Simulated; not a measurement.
## The gap of SiO2 (Cristobalite): a ladder of methods and an error budget

Wanted: the gap of SiO2 (Cristobalite) by functionals, hybrids and G0W0, carried to the basis limit, with what remains uncertain.

Main program and level: unnamed code; density functionals, hybrids, G0W0, plane waves, PAW.

Most raw output is cut from this account.

The database entry behind the starting cell lists a temperature of 340 K, so it need not match the best structure at ambient conditions.

In doubt: masses and optical values from hybrid runs of this build are listed as unsure (step 13), which bears on the screening that GW takes from such a start.

## Step 1: Starting point

It takes space group P4_12_12 (No. 92, tetragonal). The conventional cell has a = 4.982 Å, b = 4.982 Å, c = 6.963 Å, α = 90.00°, β = 90.00°, γ = 90.00°. Nearest to Si lie 4 O at 1.60 to 1.61 Å. Nearest to O lie 2 Si at 1.60 to 1.61 Å. Farther neighbours and most contacts between anions are not listed.

The cell and positions come from the Crystallography Open Database and are kept as given unless a step says otherwise.

## Step 2: PBE bands

The cheap functional maps the bands first; the places of the edges decide which points the dearer methods must see.

This step: DFT, PBE, plane waves, PAW; PAW set soft_1.

File input.yaml:

```yaml
crystal:
  lattice:
    - [4.982, 0.0, 0.0]
    - [0.0, 4.982, 0.0]
    - [0.0, 0.0, 6.963]
  atoms:
    - { symbol: Si, position: [0.29897, 0.29897, 0.0] }
    - { symbol: Si, position: [0.20103, 0.79897, 0.25] }
    - { symbol: Si, position: [0.70103, 0.70103, 0.5] }
    - { symbol: Si, position: [0.79897, 0.20103, 0.75] }
    - { symbol: O, position: [0.23989, 0.10347, 0.17813] }
    - { symbol: O, position: [0.39653, 0.73989, 0.42813] }
    - { symbol: O, position: [0.76011, 0.89653, 0.67813] }
    - { symbol: O, position: [0.60347, 0.26011, 0.92813] }
    - { symbol: O, position: [0.73989, 0.39653, 0.57187] }
    - { symbol: O, position: [0.89653, 0.76011, 0.32187] }
    - { symbol: O, position: [0.26011, 0.60347, 0.07187] }
    - { symbol: O, position: [0.10347, 0.23989, 0.82187] }
kpoints:
  mp_grid: { grid: [6, 6, 4] }
  band_path:
    path:
      - [[0.0, 0.0, 0.0], [0.0, 0.5, 0.0], [0.5, 0.5, 0.0], [0.0, 0.0, 0.0], [0.0, 0.0, 0.5], [0.0, 0.5, 0.5], [0.5, 0.5, 0.5], [0.0, 0.0, 0.5]]
      - [[0.0, 0.5, 0.0], [0.0, 0.5, 0.5]]
      - [[0.5, 0.5, 0.0], [0.5, 0.5, 0.5]]
    npoints: 10
hamiltonian:
  xc: pbe
  pseudopotentials: { kind: paw, paw: { folder: soft_1 } }
scf:
  occupations: { method: fermi_dirac, width: 0.02 }
  n_extra_bands: 8
output:
  eigenvalues: true
  forces: true
  stress: true
  write_density: true
  write_potential: true
  elf: true
  volumetric_format: npy
```

Run with:

```console
dft run input.yaml --threads 3 --pin off --max-ram 92160MiB --backend cuda --events-out ev --progress --plain --runs-dir out --devices 1 --max-vram 13GiB
```

Wall time 9.6 s (1 × NVIDIA H100 80GB HBM3 (shared by 6 runs) with 3 threads of AMD EPYC 7R13 (Zen 3), shared host); peak memory 0.98 GiB.

Numbers from this step:

| Quantity | Value |
| --- | --- |
| pressure | 6.386 GPa |
| filled bands | 32 |
| gap | 5.765 eV |
| valence top at | Γ |
| conduction bottom at | Γ |
| least direct gap | 5.765 eV |

The gap is direct, at Γ. The pressure of 6 GPa says that this functional would expand the cell; it is kept.

Electronic bands along the path, in eV, zero at the top of the highest nominally filled band:

```csv
point,band 29,band 30,band 31,band 32,band 33,band 34,band 35,band 36
Γ,-0.66,-0.27,-0.27,0.00,5.77,8.89,8.89,9.30
halfway,-0.72,-0.47,-0.33,-0.18,6.39,9.02,9.07,9.29
X,-0.65,-0.65,-0.47,-0.47,7.81,7.81,9.34,9.34
halfway,-0.65,-0.65,-0.55,-0.55,8.18,8.18,9.16,9.16
M,-0.60,-0.60,-0.55,-0.55,8.78,8.78,8.92,8.92
halfway,-0.86,-0.57,-0.47,-0.29,6.95,8.91,9.19,9.36
Γ,-0.66,-0.27,-0.27,0.00,5.77,8.89,8.89,9.30
halfway,-0.61,-0.46,-0.30,-0.11,6.11,8.11,9.11,9.45
Z,-0.51,-0.51,-0.39,-0.39,7.00,7.00,9.53,9.53
halfway,-0.74,-0.74,-0.25,-0.25,7.42,7.42,9.39,9.39
R,-0.93,-0.93,-0.17,-0.17,8.15,8.15,8.97,8.97
halfway,-0.90,-0.90,-0.29,-0.29,8.55,8.55,9.14,9.14
A,-0.63,-0.63,-0.63,-0.63,9.30,9.30,9.30,9.30
halfway,-0.81,-0.81,-0.28,-0.28,7.83,7.83,9.53,9.53
Z,-0.51,-0.51,-0.39,-0.39,7.00,7.00,9.53,9.53
jump to X,-0.65,-0.65,-0.47,-0.47,7.81,7.81,9.34,9.34
halfway,-0.84,-0.84,-0.27,-0.27,7.95,7.95,9.21,9.21
R,-0.93,-0.93,-0.17,-0.17,8.15,8.15,8.97,8.97
jump to M,-0.60,-0.60,-0.55,-0.55,8.78,8.78,8.92,8.92
halfway,-0.62,-0.62,-0.58,-0.58,8.95,8.95,9.09,9.09
A,-0.63,-0.63,-0.63,-0.63,9.30,9.30,9.30,9.30
```

ELF in the ac plane at fractional y = 0.240, with atoms of Si and O within 0.2 Å of it. It is the smooth field of the valence electrons, not physical close to the nuclei.

Values, 19 rows by 14 columns, each cell a mean:
```
0.51 0.65 0.63 0.38 0.14 0.36 0.79 0.77 0.55 0.71 0.80 0.46 0.10 0.21
0.74 0.78 0.82 0.74 0.32 0.36 0.76 0.74 0.45 0.64 0.79 0.45 0.19 0.51
0.74 0.49 0.65 0.79 0.45 0.21 0.56 0.75 0.76 0.82 0.76 0.35 0.33 0.75
0.75 0.45 0.64 0.80 0.47 0.10 0.27 0.56 0.70 0.70 0.46 0.19 0.36 0.80
0.80 0.78 0.83 0.79 0.44 0.06 0.08 0.21 0.32 0.26 0.17 0.20 0.24 0.66
0.58 0.72 0.75 0.66 0.30 0.03 0.02 0.07 0.17 0.28 0.31 0.26 0.16 0.30
0.16 0.30 0.40 0.33 0.09 0.01 0.03 0.13 0.34 0.59 0.68 0.62 0.41 0.17
0.06 0.05 0.07 0.06 0.01 0.00 0.05 0.24 0.50 0.69 0.75 0.72 0.56 0.24
0.06 0.01 0.01 0.00 0.00 0.00 0.06 0.27 0.54 0.71 0.76 0.72 0.57 0.29
0.04 0.01 0.00 0.00 0.00 0.00 0.03 0.17 0.44 0.64 0.69 0.64 0.48 0.23
0.01 0.00 0.01 0.01 0.01 0.00 0.01 0.05 0.21 0.41 0.48 0.42 0.25 0.08
0.00 0.03 0.11 0.15 0.11 0.04 0.01 0.01 0.03 0.12 0.16 0.12 0.05 0.01
0.04 0.22 0.43 0.50 0.45 0.26 0.08 0.01 0.00 0.01 0.01 0.01 0.00 0.00
0.21 0.51 0.68 0.74 0.70 0.54 0.27 0.06 0.01 0.00 0.00 0.00 0.00 0.03
0.35 0.63 0.77 0.81 0.78 0.65 0.36 0.10 0.01 0.00 0.00 0.00 0.01 0.07
0.34 0.62 0.77 0.80 0.79 0.65 0.32 0.08 0.03 0.05 0.03 0.01 0.01 0.07
0.21 0.49 0.70 0.78 0.76 0.55 0.22 0.12 0.20 0.31 0.24 0.07 0.01 0.03
0.09 0.25 0.45 0.54 0.47 0.25 0.24 0.44 0.62 0.69 0.58 0.24 0.03 0.02
0.14 0.22 0.20 0.16 0.16 0.19 0.58 0.78 0.81 0.84 0.77 0.41 0.06 0.05
```
Columns run along a (5.0 Å), rows up along c (7.0 Å). Atoms in or near the plane, at fractional coordinates: Si at (0.80, 0.75), O at (0.60, 0.93), O at (0.10, 0.82).

Electrostatic potential energy in the ac plane at fractional y = 0.240, with atoms of Si and O within 0.2 Å of it. With pseudopotentials it is smooth inside the atoms' cores, unlike the true potential.

Ten even steps from '0' (-34 eV) to '9' (9 eV), each cell a mean:
```
87401031005999
63232451004788
10047785223346
00048998730103
42389999721412
78999999730104
89999999874347
99999999987788
99999999998899
99999999999999
99999999999999
99999999999999
99999999999999
99999999999999
99978999999999
99856899999999
98754678999999
98510158999999
97302035359999
```
Columns run along a (5.0 Å; values clipped at the 3rd and 97th percentile), rows up along c (7.0 Å). Atoms in or near the plane, at fractional coordinates: Si at (0.80, 0.75), O at (0.60, 0.93), O at (0.10, 0.82).

## Step 3: LDA

A second semilocal functional shows how much of the gap hangs on that choice alone.

This step: DFT, LDA, plane waves, PAW; PAW set soft_1.

input.yaml, the sections that differ from step 2:

```yaml
kpoints:
  mp_grid: { grid: [6, 6, 4] }
  band_path:
    path:
      - [0.0, 0.0, 0.0]
      - [0.0, 0.5, 0.0]
      - [0.5, 0.5, 0.0]
      - [0.0, 0.0, 0.5]
      - [0.0, 0.5, 0.5]
      - [0.5, 0.5, 0.5]
    npoints: 1
hamiltonian:
  xc: lda
  pseudopotentials: { kind: paw, paw: { folder: soft_1 }, xc_functional: pbe }
scf:
  occupations: { method: fixed }
  n_extra_bands: 8
# crystal, output: as in step 2
```

Elapsed: 10 s, on 1 × NVIDIA H100 80GB HBM3 (shared by 6 runs) with 3 threads; peak memory 0.9 GiB; 4 s of CPU time.

Numbers from this step:

| Item | Value |
| --- | --- |
| pressure | 0.1557 GPa |
| gap | 5.520 eV |
| valence top at | Γ |
| conduction bottom at | Γ |
| least direct gap | 5.520 eV |

The gap stands −0.24 eV against PBE.

## Step 4: r2SCAN

r2SCAN sits between gradient functionals and hybrids in what it does to gaps, at little more than semilocal cost.

This step: DFT, r2SCAN, plane waves, PAW; PAW set soft_1.

input.yaml, as its differences from that of step 3:

```diff
@@ -30,4 +30,4 @@
 hamiltonian:
-  xc: lda
-  pseudopotentials: { kind: paw, paw: { folder: soft_1 }, xc_functional: pbe }
+  xc: r2scan
+  pseudopotentials: { kind: paw, paw: { folder: soft_1 } }
 scf:
@@ -39,5 +39 @@
   stress: true
-  write_density: true
-  write_potential: true
-  elf: true
-  volumetric_format: npy
```

Elapsed: 15 s, on 1 × NVIDIA H100 80GB HBM3 (shared by 6 runs) with 3 threads; peak memory 1.1 GiB.

This step gave:

```
pressure             : 1.763 GPa
gap                  : 6.376 eV
valence top at       : Γ
conduction bottom at : Γ
least direct gap     : 6.376 eV
```

The gap stands +0.61 eV against PBE.

## Step 5: HSE06

HSE06 mixes in a quarter of exact exchange at short range. Exchange couples all pairs of k points, which makes a full band path dear, so levels are read on the mesh and at chosen points.

This step: DFT, HSE06, plane waves, PAW; PAW set soft_1.

input.yaml, as its differences from that of step 4:

```diff
@@ -19,3 +19,3 @@
 kpoints:
-  mp_grid: { grid: [6, 6, 4] }
+  mp_grid: { grid: [4, 4, 2] }
   band_path:
@@ -30,3 +30,3 @@
 hamiltonian:
-  xc: r2scan
+  xc: hse06
   pseudopotentials: { kind: paw, paw: { folder: soft_1 } }
@@ -37,3 +37 @@
   eigenvalues: true
-  forces: true
-  stress: true
```

The job ended after 34 s (1 × NVIDIA H100 80GB HBM3 (shared by 6 runs) with 3 threads; peak memory 1.3 GiB; 30 s of CPU time).

Numbers from this step:

```
gap                  : 7.539 eV
valence top at       : Γ
conduction bottom at : Γ
least direct gap     : 7.539 eV
```

The gap stands +1.77 eV against PBE.

## Step 6: PBE0

PBE0 differs from HSE06 by long-range exchange, so the pair shows what that tail is worth.

This step: DFT, PBE0, plane waves, PAW; PAW set soft_1.

input.yaml, as its differences from that of step 5:

```diff
@@ -30,3 +30,3 @@
 hamiltonian:
-  xc: hse06
+  xc: pbe0
   pseudopotentials: { kind: paw, paw: { folder: soft_1 } }
@@ -37 +37,5 @@
   eigenvalues: true
+  write_density: true
+  write_potential: true
+  elf: true
+  volumetric_format: npy
```

Elapsed: 27 s, on 1 × NVIDIA H100 80GB HBM3 (shared by 6 runs) with 3 threads; peak memory 1.3 GiB.

This step gave:

```
gap                  : 8.307 eV
valence top at       : Γ
conduction bottom at : Γ
least direct gap     : 8.307 eV
```

The gap stands +2.54 eV against PBE.

## Step 7: DDH-PBE0

Here the share of exact exchange is set once to one over ε∞ of the semilocal ground state, the screening that GW applies at long range.

This step: DFT, dielectric-dependent PBE0 (fraction 1/eps_inf of PBE), plane waves, PAW; PAW set soft_1.

input.yaml, as its differences from that of step 6:

```diff
@@ -18,2 +18,3 @@
     - { symbol: O, position: [0.10347, 0.23989, 0.82187] }
+  host: atoms
 kpoints:
@@ -30,3 +31,6 @@
 hamiltonian:
-  xc: pbe0
+  xc:
+    exchange: pbe
+    correlation: pbe
+    exx: { coeff: inverse_dielectric }
   pseudopotentials: { kind: paw, paw: { folder: soft_1 } }
@@ -37,5 +41 @@
   eigenvalues: true
-  write_density: true
-  write_potential: true
-  elf: true
-  volumetric_format: npy
```

The job ended after 57 s (1 × NVIDIA H100 80GB HBM3 (shared by 6 runs) with 3 threads; peak memory 1.6 GiB).

Numbers from this step:

| Item | Value |
| --- | --- |
| gap | 10.31 eV |
| valence top at | Γ |
| conduction bottom at | Γ |
| least direct gap | 10.31 eV |
| exact-exchange fraction | 0.4432 |

The gap stands +4.54 eV against PBE; the share of exchange is 0.443, one over an ε∞ of 2.3.

## Step 8: Dielectric tensor

The response to a uniform field gives ε∞, a yardstick for the screening that GW builds on its mesh.

This step: dielectric response by perturbation theory, PBE, plane waves, PAW; PAW set soft_1.

input.yaml, as its differences from that of step 7:

```diff
@@ -18,19 +18,6 @@
     - { symbol: O, position: [0.10347, 0.23989, 0.82187] }
-  host: atoms
 kpoints:
-  mp_grid: { grid: [4, 4, 2] }
-  band_path:
-    path:
-      - [0.0, 0.0, 0.0]
-      - [0.0, 0.5, 0.0]
-      - [0.5, 0.5, 0.0]
-      - [0.0, 0.0, 0.5]
-      - [0.0, 0.5, 0.5]
-      - [0.5, 0.5, 0.5]
-    npoints: 1
+  mp_grid: { grid: [4, 4, 4] }
 hamiltonian:
-  xc:
-    exchange: pbe
-    correlation: pbe
-    exx: { coeff: inverse_dielectric }
+  xc: pbe
   pseudopotentials: { kind: paw, paw: { folder: soft_1 } }
@@ -38,4 +25,2 @@
   occupations: { method: fixed }
-  n_extra_bands: 8
-output:
-  eigenvalues: true
+dielectric: {}
```

The job ended after 34 s (1 × NVIDIA H100 80GB HBM3 (shared by 6 runs) with 3 threads; peak memory 1.9 GiB).

This step gave:

```
stated error of ε∞ : 0.0081
```

One over ε∞ averages 0.44, above the quarter of exact exchange in PBE0, which should therefore fall short.

High-frequency dielectric tensor:

```
2.26 0.00 0.00
0.00 2.26 0.00
0.00 0.00 2.25
```

## Step 9: G0W0, 4×4×2 mesh, 155 empty bands, screening to 54 eV, PAW set soft_1 files

Now the one-shot GW correction: screening in the RPA, then the self-energy of the levels asked for. This step takes PAW set soft_1 files.

This step: G0W0 on PBE, plane waves, PAW; PAW set soft_1.

input.yaml, as its differences from that of step 8:

```diff
@@ -19,3 +19,3 @@
 kpoints:
-  mp_grid: { grid: [4, 4, 4] }
+  mp_grid: { grid: [4, 4, 2] }
 hamiltonian:
@@ -25,2 +25,7 @@
   occupations: { method: fixed }
-dielectric: {}
+gw:
+  n_empty_bands: 155
+  ecut_chi: 54
+  qp_bands: [v4, c4]
+  qp_kpoints: band_edges
+  screening: { model: contour_deformation }
```

Elapsed: 18 s, on 1 × NVIDIA H100 80GB HBM3 (shared by 6 runs) with 3 threads; peak memory 1.2 GiB.

Numbers from this step:

```yaml
bands_summed: 187
rpa_eps_infinity_on_this_mesh_eigenvalues: 2.167, 2.175, 2.175
plane_waves_in_the_screening_matrix: 145
g0w0_gap_on_the_mesh: 8.451 eV
k_of_the_valence_top: 0, 0, 0
k_of_the_conduction_bottom: 0, 0, 0
starting_gap_on_the_mesh: 5.765 eV
least_direct_g0w0_gap_on_the_computed_points: 8.451 eV
```

The gap on the mesh goes from 5.77 eV to 8.45 eV, a correction of +2.69 eV. Between the two edge states, bare exchange in place of the xc potential would open the gap by 10.13 eV, and correlation takes back 7.44 eV.

## Step 10: G0W0, 4×4×2 mesh, 440 empty bands, screening to 108 eV, PAW set soft_1 files

Another rung: the empty bands reach about as high as the screening cutoff, so the two stay in balance.

input.yaml, as its differences from that of step 9:

```diff
@@ -26,4 +26,4 @@
 gw:
-  n_empty_bands: 155
-  ecut_chi: 54
+  n_empty_bands: 440
+  ecut_chi: 108
   qp_bands: [v4, c4]
```

Wall time 29 s (1 × NVIDIA H100 80GB HBM3 (shared by 6 runs) with 3 threads); peak memory 1.8 GiB; 40 s of CPU time.

Numbers from this step:

```yaml
bands_summed: 472
rpa_eps_infinity_on_this_mesh_eigenvalues: 2.160, 2.166, 2.166
plane_waves_in_the_screening_matrix: 451
g0w0_gap_on_the_mesh: 8.602 eV
k_of_the_valence_top: 0, 0, 0
k_of_the_conduction_bottom: 0, 0, 0
starting_gap_on_the_mesh: 5.765 eV
least_direct_g0w0_gap_on_the_computed_points: 8.602 eV
```

Against the run with 4×4×2 mesh, 155 empty bands, screening to 54 eV, PAW set soft_1 files, the gap moves by +0.15 eV.

## Step 11: G0W0, 4×4×2 mesh, 947 empty bands, screening to 180 eV, PAW set soft_1 files

input.yaml, as its differences from that of step 10:

```diff
@@ -26,4 +26,4 @@
 gw:
-  n_empty_bands: 440
-  ecut_chi: 108
+  n_empty_bands: 947
+  ecut_chi: 180.0
   qp_bands: [v4, c4]
```

It took 60 s on 1 × NVIDIA H100 80GB HBM3 (shared by 6 runs) with 3 threads; peak memory 3.5 GiB.

Numbers from this step:

- bands summed: 979
- RPA ε∞ on this mesh (eigenvalues): 2.148, 2.154, 2.154
- plane waves in the screening matrix: 967
- q-points in the mesh: 32
- G0W0 gap on the mesh: 8.810 eV
- k of the valence top: 0, 0, 0
- k of the conduction bottom: 0, 0, 0
- starting gap on the mesh: 5.765 eV
- Z at the valence top: 0.8071
- Z at the conduction bottom: 0.8749
- least direct G0W0 gap on the computed points: 8.810 eV

Against the run with 4×4×2 mesh, 440 empty bands, screening to 108 eV, PAW set soft_1 files, the gap moves by +0.21 eV.

Limits: finite bands, cutoff and mesh; coarse k mesh. v1 is the top filled band, c1 the lowest empty one. The levels before and after the correction (eV, zero at the valence-band top of each column):

```csv
,conduction bottom,valence top
Kohn-Sham,5.77,0.00
G0W0,8.81,0.00
```

```csv
,level,occupation,energy (eV)
Kohn-Sham,Γ v4,2,-0.657
Kohn-Sham,Γ v3-v2,2,-0.271
Kohn-Sham,Γ v1,2,0.000
Kohn-Sham,Γ c1,0,5.765
Kohn-Sham,Γ c2-c3,0,8.886
Kohn-Sham,Γ c4,0,9.296
G0W0,Γ v4,2,-0.731
G0W0,Γ v3-v2,2,-0.298
G0W0,Γ v1,2,0.000
G0W0,Γ c1,0,8.810
G0W0,Γ c2-c3,0,12.235
G0W0,Γ c4,0,12.852
```

The parts of the quasiparticle energy at the two band edges (eV; QP = start + Σx + Σc − Vxc):

```csv
run,edge,start,Σx,Σc,Vxc,Z,QP
187 bands,valence top,1.32,-26.84,4.39,-20.93,0.82,-0.20
187 bands,conduction bottom,7.09,-6.53,-3.06,-10.75,0.88,8.25
472 bands,valence top,1.32,-26.84,4.17,-20.93,0.81,-0.41
472 bands,conduction bottom,7.09,-6.53,-3.12,-10.75,0.88,8.19
979 bands,valence top,1.32,-26.84,3.92,-20.93,0.81,-0.66
979 bands,conduction bottom,7.09,-6.53,-3.16,-10.75,0.87,8.15
```

## Step 12: G0W0@PBE, 2×2×2 mesh, 440 empty bands, screening to 108 eV, PAW set soft_1 files

A second mesh at equal bands and cutoff isolates the sampling error. Bands and cutoff differ from the step before, so it is read against an earlier run that matches them.

input.yaml, as its differences from that of step 11:

```diff
@@ -19,3 +19,3 @@
 kpoints:
-  mp_grid: { grid: [4, 4, 2] }
+  mp_grid: { grid: [2, 2, 2] }
 hamiltonian:
@@ -26,4 +26,4 @@
 gw:
-  n_empty_bands: 947
-  ecut_chi: 180.0
+  n_empty_bands: 440
+  ecut_chi: 108
   qp_bands: [v4, c4]
```

Wall time 14 s (1 × NVIDIA H100 80GB HBM3 (shared by 6 runs) with 3 threads); peak memory 1.4 GiB; 13 s of CPU time.

This step gave:

```
bands summed                                 : 472
RPA ε∞ on this mesh (eigenvalues)            : 2.161, 2.186, 2.186
plane waves in the screening matrix          : 451
G0W0 gap on the mesh                         : 8.623 eV
k of the valence top                         : 0, 0, 0
k of the conduction bottom                   : 0, 0, 0
starting gap on the mesh                     : 5.764 eV
least direct G0W0 gap on the computed points : 8.623 eV
```

Against the run with 4×4×2 mesh, 440 empty bands, screening to 108 eV, PAW set soft_1 files, the gap moves by +0.02 eV.

## Step 13: G0W0@HSE06, 4×4×2 mesh, 440 empty bands, screening to 108 eV, PAW set soft_1 files

The same correction from a different start measures what one shot leaves open.

This step: G0W0 on HSE06, plane waves, PAW; PAW set soft_1.

input.yaml, as its differences from that of step 12:

```diff
@@ -19,5 +19,5 @@
 kpoints:
-  mp_grid: { grid: [2, 2, 2] }
+  mp_grid: { grid: [4, 4, 2] }
 hamiltonian:
-  xc: pbe
+  xc: hse06
   pseudopotentials: { kind: paw, paw: { folder: soft_1 } }
```

Run time: 76 s. Hardware: 1 × NVIDIA H100 80GB HBM3 (shared by 6 runs) with 3 threads; peak memory 2.2 GiB.

Numbers from this step:

- bands summed: 472
- RPA ε∞ on this mesh (eigenvalues): 1.957, 1.960, 1.960
- plane waves in the screening matrix: 451
- G0W0 gap on the mesh: 9.337 eV
- k of the valence top: 0, 0, 0
- k of the conduction bottom: 0, 0, 0
- starting gap on the mesh: 7.539 eV
- least direct G0W0 gap on the computed points: 9.337 eV

Against the run with 4×4×2 mesh, 440 empty bands, screening to 108 eV, PAW set soft_1 files on PBE, the gap moves by +0.74 eV, while the start moved by +1.77 eV.

[end of part 1 of 2]

[Paths, hosts, dates, memory and timing lines, banners, echoed tables and standing remarks are left out of the program output.]

[Logs are printed without paths, hosts, clocks, repeated set-up lines and the standing remarks that a program may print on its own settings, such as how far it seeks lower states.]

[Runs of the session that timed out or met a known fault of the program may be left out.]

[Cells called generated may have been cut or substituted from an entry of the Crystallography Open Database or the Materials Project.]

[Hosts, paths, dates, database ids (printed as entryN), source tags and the programs' standing remarks are cut or masked in the printed files.]
